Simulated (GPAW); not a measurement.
# Work function of O/Cu(100) at several levels, part 2 of 3

Wanted: work functions and dipole of O/Cu(100), with the cost of each level.

GPAW 26.7.0; GPAW, PAW setups; slab in vacuum, relaxation (the session's first sound run).

So far, upper work function (eV): step 2 (relaxation, PBE, GPAW) 6.04; step 3 (plane waves, PBE) 6.04; step 4 (self-consistent run: xc = "RPBE") 5.86.

## 5. Self-consistent run: xc = "LDA"

The same geometry under LDA, to see how far the functional moves the levels against the vacuum.

File run.py:

```python
import json
import numpy as np
from ase import Atoms
from gpaw import GPAW, PW

slab = Atoms(
    ['Cu', 'Cu', 'Cu', 'Cu', 'O'],
    positions=[
        [1.27633, 1.27633, 8.00000],
        [0.00000, 0.00000, 9.80500],
        [1.27633, 1.27633, 11.61179],
        [-0.00000, 0.00000, 13.71249],
        [1.27633, 1.27633, 14.31403]],
    cell=[[2.55266, 0.0, 0.0], [0.0, 2.55266, 0.0], [0.0, 0.0, 22.22886]],
    pbc=[True, True, False])

slab.calc = GPAW(mode=PW(500), xc='LDA', kpts={'size': (12, 12, 1), 'gamma': True},
                 occupations={'name': 'fermi-dirac', 'width': 0.1}, nbands='160%',
                 convergence={'density': 1e-05}, maxiter=200,
                 poissonsolver={'dipolelayer': 'xy'},
                 symmetry={'tolerance': 1e-3}, txt='slab.txt')
result = {}
energy = slab.get_potential_energy()
fermi = slab.calc.get_fermi_level()
v = slab.calc.get_electrostatic_potential().mean((0, 1)) - fermi
n = slab.calc.get_pseudo_density().mean((0, 1))
L = slab.cell[2, 2]
z = np.arange(len(v)) * L / len(v)
low, high = slab.positions[:, 2].min(), slab.positions[:, 2].max()
below, above = np.interp([low - 5.8, high + 5.8], z, v)
slopes = [np.interp(x, z, np.gradient(v, z)) for x in (low - 5.8, high + 5.8)]
eps = np.array([[slab.calc.get_eigenvalues(k, s) for k in range(len(slab.calc.get_ibz_k_points()))]
                for s in range(slab.calc.get_number_of_spins())]) - fermi
top, bottom = eps[eps < 0].max(), eps[eps > 0].min()
dipole = slab.get_dipole_moment()[2]
print(f'energy {energy:.4f} eV, Fermi level {fermi:.4f} eV, dipole {dipole:.5f} e A')
print(f'potential 5.8 A off the faces, from the Fermi level: lower {below:.4f} eV, upper {above:.4f} eV')
print(f'slope of the potential there: lower {slopes[0]:.5f}, upper {slopes[1]:.5f} eV/A')
print(f'nearest levels on the mesh: {top:.4f} and {bottom:.4f} eV')
print('magnetic moment', round(slab.get_magnetic_moment(), 3))
result.update(energy=energy, fermi=fermi, dipole=dipole, below=below, above=above, slopes=slopes, edges=[top, bottom],
              z=z.tolist(), v=v.tolist(), n=n.tolist(), positions=slab.positions.tolist(),
              forces=slab.get_forces(apply_constraint=False).tolist(), moments=slab.get_magnetic_moments().tolist())
json.dump(result, open('result.json', 'w'))
```

Command:

```bash
OMP_NUM_THREADS=1 OPENBLAS_NUM_THREADS=1 python run.py
```

The program printed:

```text
energy -23.2105 eV, Fermi level -0.7347 eV, dipole -0.06071 e A
potential 5.8 A off the faces, from the Fermi level: lower 4.8161 eV, upper 6.4875 eV
slope of the potential there: lower -0.00096, upper -0.00050 eV/A
nearest levels on the mesh: -0.0478 and 0.0116 eV
magnetic moment 0.0
```

Wall time 2.3 min (1 thread of Arm Neoverse V1, shared host); peak memory 0.25 GiB.

This step gave:

| Item | Value |
| --- | --- |
| dipole along the normal | -0.06071 e·Å |
| levels nearest the Fermi level on the mesh | -0.04776, 0.01162 eV from the Fermi level |
| upper work function | 6.488 eV |
| lower work function | 4.816 eV |

Electrostatic potential energy of an electron (without an applied field's), less the Fermi level, planar mean against z:

```
z (Å)  electrostatic potential energy of an electron (without an applied field's), less the Fermi level, planar mean (eV)
  0.0                                                                                                                5.65
  0.5                                                                                                                4.82
  1.0                                                                                                                4.82
  1.5                                                                                                                4.82
  2.0                                                                                                                4.82
  2.5                                                                                                                4.82
  3.0                                                                                                                4.82
  3.5                                                                                                                4.81
  4.0                                                                                                                4.81
  4.5                                                                                                                4.81
  5.0                                                                                                                4.80
  5.5                                                                                                                4.76
  6.0                                                                                                                4.61
  6.5                                                                                                                4.05
  7.0                                                                                                                2.05
  7.5                                                                                                               -5.25
  8.0                                                                                                               -15.4
  8.5                                                                                                               -5.56
  9.0                                                                                                               -1.44
  9.5                                                                                                               -10.8
 10.0                                                                                                               -13.4
 10.5                                                                                                               -2.37
 11.0                                                                                                               -3.43
 11.5                                                                                                               -14.7
 12.0                                                                                                               -8.37
 12.5                                                                                                             0.00659
 13.0                                                                                                               -1.90
 13.5                                                                                                               -14.2
 14.0                                                                                                               -18.7
 14.5                                                                                                               -10.9
 15.0                                                                                                                3.56
 15.5                                                                                                                6.03
 16.0                                                                                                                6.41
 16.5                                                                                                                6.48
 17.0                                                                                                                6.49
 17.5                                                                                                                6.49
 18.0                                                                                                                6.49
 18.5                                                                                                                6.49
 19.0                                                                                                                6.49
 19.5                                                                                                                6.49
 20.0                                                                                                                6.49
 20.5                                                                                                                6.49
 21.0                                                                                                                6.49
 21.5                                                                                                                6.49
 22.0                                                                                                                6.18
```

The upper face's work function is 6.488 eV, against 6.039 eV in the first plane-wave PBE run at this geometry.

## 6. Self-consistent run: xc = "revPBE"

The same geometry under revPBE, to see how far the functional moves the levels against the vacuum.

Edit run.py of step 5 so:

```diff
@@ -16,3 +16,3 @@
 
-slab.calc = GPAW(mode=PW(500), xc='LDA', kpts={'size': (12, 12, 1), 'gamma': True},
+slab.calc = GPAW(mode=PW(500), xc='revPBE', kpts={'size': (12, 12, 1), 'gamma': True},
                  occupations={'name': 'fermi-dirac', 'width': 0.1}, nbands='160%',
```

The program printed:

```text
energy -16.7727 eV, Fermi level -0.1782 eV, dipole -0.05724 e A
potential 5.8 A off the faces, from the Fermi level: lower 4.3041 eV, upper 5.8793 eV
slope of the potential there: lower -0.00098, upper -0.00050 eV/A
nearest levels on the mesh: -0.0639 and 0.0171 eV
magnetic moment 0.0
```

The job ended after 2.3 min (1 thread; peak memory 0.25 GiB).

This step gave:

* dipole along the normal: -0.05724 e·Å
* levels nearest the Fermi level on the mesh: -0.06392, 0.01714 eV from the Fermi level
* upper work function: 5.879 eV
* lower work function: 4.304 eV

The upper face's work function is 5.879 eV, against 6.039 eV in the first plane-wave PBE run at this geometry.

## 7. Self-consistent run: xc = "vdW-DF2"

The same geometry under vdW-DF2, to see how far the functional moves the levels against the vacuum (the van der Waals functionals take revPBE setups).

Edit run.py of step 6 so:

```diff
@@ -16,3 +16,3 @@
 
-slab.calc = GPAW(mode=PW(500), xc='revPBE', kpts={'size': (12, 12, 1), 'gamma': True},
+slab.calc = GPAW(mode=PW(500), xc='vdW-DF2', kpts={'size': (12, 12, 1), 'gamma': True},
                  occupations={'name': 'fermi-dirac', 'width': 0.1}, nbands='160%',
```

The program printed:

```text
energy -253.2648 eV, Fermi level -0.5841 eV, dipole -0.06263 e A
potential 5.8 A off the faces, from the Fermi level: lower 4.8528 eV, upper 6.5777 eV
slope of the potential there: lower -0.00143, upper -0.00047 eV/A
nearest levels on the mesh: -0.0057 and 0.0172 eV
magnetic moment 0.0
```

Elapsed: 3.6 min, on 1 thread; peak memory 0.37 GiB.

Numbers from this step:

```
dipole along the normal                    : -0.06263 e·Å
levels nearest the Fermi level on the mesh : -0.005658, 0.01716 eV from the Fermi level
upper work function                        : 6.578 eV
lower work function                        : 4.853 eV
```

The electrostatic potential energy of an electron (without an applied field's), less the Fermi level, planar mean oscillates, so the rows of the table below give means over windows of 1 Å about each position, cut where the curve ends. Its maxima inside the range that stand out by 2 % of the span (Å: eV): 8.9: -1.86, 10.7: -1.83, 12.7: -0.339, 18.4: 6.58. Its minima: 8.0: -15.8, 9.8: -16.3, 11.6: -16.0, 14.2: -19.4.

Table of electrostatic potential energy of an electron (without an applied field's), less the Fermi level, planar mean by z; means over each step:

z (Å), electrostatic potential energy of an electron (without an applied field's), less the Fermi level, planar mean (eV) and a bar from the least value:
```
        0        5.2 ############################
        1        4.9 ############################
        2        4.9 ############################
        3        4.9 ############################
        4        4.8 ############################
        5        4.8 ############################
        6        4.5 ###########################
        7        0.9 #######################
        8      -11.8 #######
        9       -4.5 ################
       10      -11.4 ########
       11       -6.1 ##############
       12       -8.9 ###########
       13       -4.5 ################
       14      -17.6 
       15        1.5 ########################
       16        6.4 ##############################
       17        6.6 ##############################
       18        6.6 ##############################
       19        6.6 ##############################
       20        6.6 ##############################
       21        6.6 ##############################
       22        6.4 ##############################
```

The upper face's work function is 6.578 eV, against 6.039 eV in the first plane-wave PBE run at this geometry.

## 8. OptPBE vdW: xc = "optPBE-vdW"

The same geometry under optPBE-vdW, to see how far the functional moves the levels against the vacuum (the van der Waals functionals take revPBE setups).

Edit run.py of step 7 so:

```diff
@@ -16,3 +16,3 @@
 
-slab.calc = GPAW(mode=PW(500), xc='vdW-DF2', kpts={'size': (12, 12, 1), 'gamma': True},
+slab.calc = GPAW(mode=PW(500), xc='optPBE-vdW', kpts={'size': (12, 12, 1), 'gamma': True},
                  occupations={'name': 'fermi-dirac', 'width': 0.1}, nbands='160%',
```

The program printed:

```text
energy -63.5418 eV, Fermi level -0.4626 eV, dipole -0.06178 e A
potential 5.8 A off the faces, from the Fermi level: lower 4.6289 eV, upper 6.3299 eV
slope of the potential there: lower -0.00104, upper -0.00049 eV/A
nearest levels on the mesh: -0.0153 and 0.0162 eV
magnetic moment 0.0
```

Elapsed: 2.4 min, on 1 thread; peak memory 0.37 GiB.

Numbers from this step:

| Item | Value |
| --- | --- |
| dipole along the normal | -0.06178 e·Å |
| levels nearest the Fermi level on the mesh | -0.01528, 0.01623 eV from the Fermi level |
| upper work function | 6.330 eV |
| lower work function | 4.629 eV |

The upper face's work function is 6.330 eV, against 6.039 eV in the first plane-wave PBE run at this geometry.

## 9. Real-space grid: mode = "fd"

A real-space grid is a second complete basis, so it checks the plane-wave result.

Edit run.py of step 8 so:

```diff
@@ -3,3 +3,3 @@
 from ase import Atoms
-from gpaw import GPAW, PW
+from gpaw import GPAW
 
@@ -16,3 +16,3 @@
 
-slab.calc = GPAW(mode=PW(500), xc='optPBE-vdW', kpts={'size': (12, 12, 1), 'gamma': True},
+slab.calc = GPAW(mode='fd', h=0.18, xc='PBE', kpts={'size': (12, 12, 1), 'gamma': True},
                  occupations={'name': 'fermi-dirac', 'width': 0.1}, nbands='160%',
```

The program printed:

```text
energy -19.4700 eV, Fermi level -5.2516 eV, dipole -0.05744 e A
potential 5.8 A off the faces, from the Fermi level: lower 4.4541 eV, upper 6.0492 eV
slope of the potential there: lower -0.00004, upper 0.00000 eV/A
nearest levels on the mesh: -0.0578 and 0.0181 eV
magnetic moment 0.0
```

The job ended after 10 min (1 thread; peak memory 0.99 GiB).

This step gave:

- dipole along the normal: -0.05744 e·Å
- levels nearest the Fermi level on the mesh: -0.05785, 0.01813 eV from the Fermi level
- upper work function: 6.049 eV
- lower work function: 4.454 eV

The upper face's work function is 6.049 eV, against 6.039 eV in the first plane-wave PBE run at this geometry.

## 10. Atomic orbitals: mode = "lcao"

Atom-centred orbitals end a few angstrom from the surface, which tests how much the density's tail matters.

Edit run.py of step 9 so:

```diff
@@ -16,4 +16,4 @@
 
-slab.calc = GPAW(mode='fd', h=0.18, xc='PBE', kpts={'size': (12, 12, 1), 'gamma': True},
-                 occupations={'name': 'fermi-dirac', 'width': 0.1}, nbands='160%',
+slab.calc = GPAW(mode='lcao', basis='dzp', h=0.18, xc='PBE', kpts={'size': (12, 12, 1), 'gamma': True},
+                 occupations={'name': 'fermi-dirac', 'width': 0.1}, nbands='120%',
                  convergence={'density': 1e-05}, maxiter=200,
```

The program printed:

```text
energy -17.5855 eV, Fermi level -5.0926 eV, dipole -0.07214 e A
potential 5.8 A off the faces, from the Fermi level: lower 4.0909 eV, upper 6.0944 eV
slope of the potential there: lower 0.00000, upper 0.00000 eV/A
nearest levels on the mesh: -0.0627 and 0.0120 eV
magnetic moment 0.0
```

It took 4.2 min on 1 thread; peak memory 0.3 GiB.

This step gave:

```
dipole along the normal                    : -0.07214 e·Å
levels nearest the Fermi level on the mesh : -0.06267, 0.01196 eV from the Fermi level
upper work function                        : 6.094 eV
lower work function                        : 4.091 eV
```

[end of part 2 of 3]

[Logs are printed without paths, hosts, clocks, repeated set-up lines and the standing remarks that a program may print on its own settings, such as how far it seeks lower states.]

[Hosts, paths, dates, database ids (printed as entryN), source tags and the programs' standing remarks are cut or masked in the printed files.]
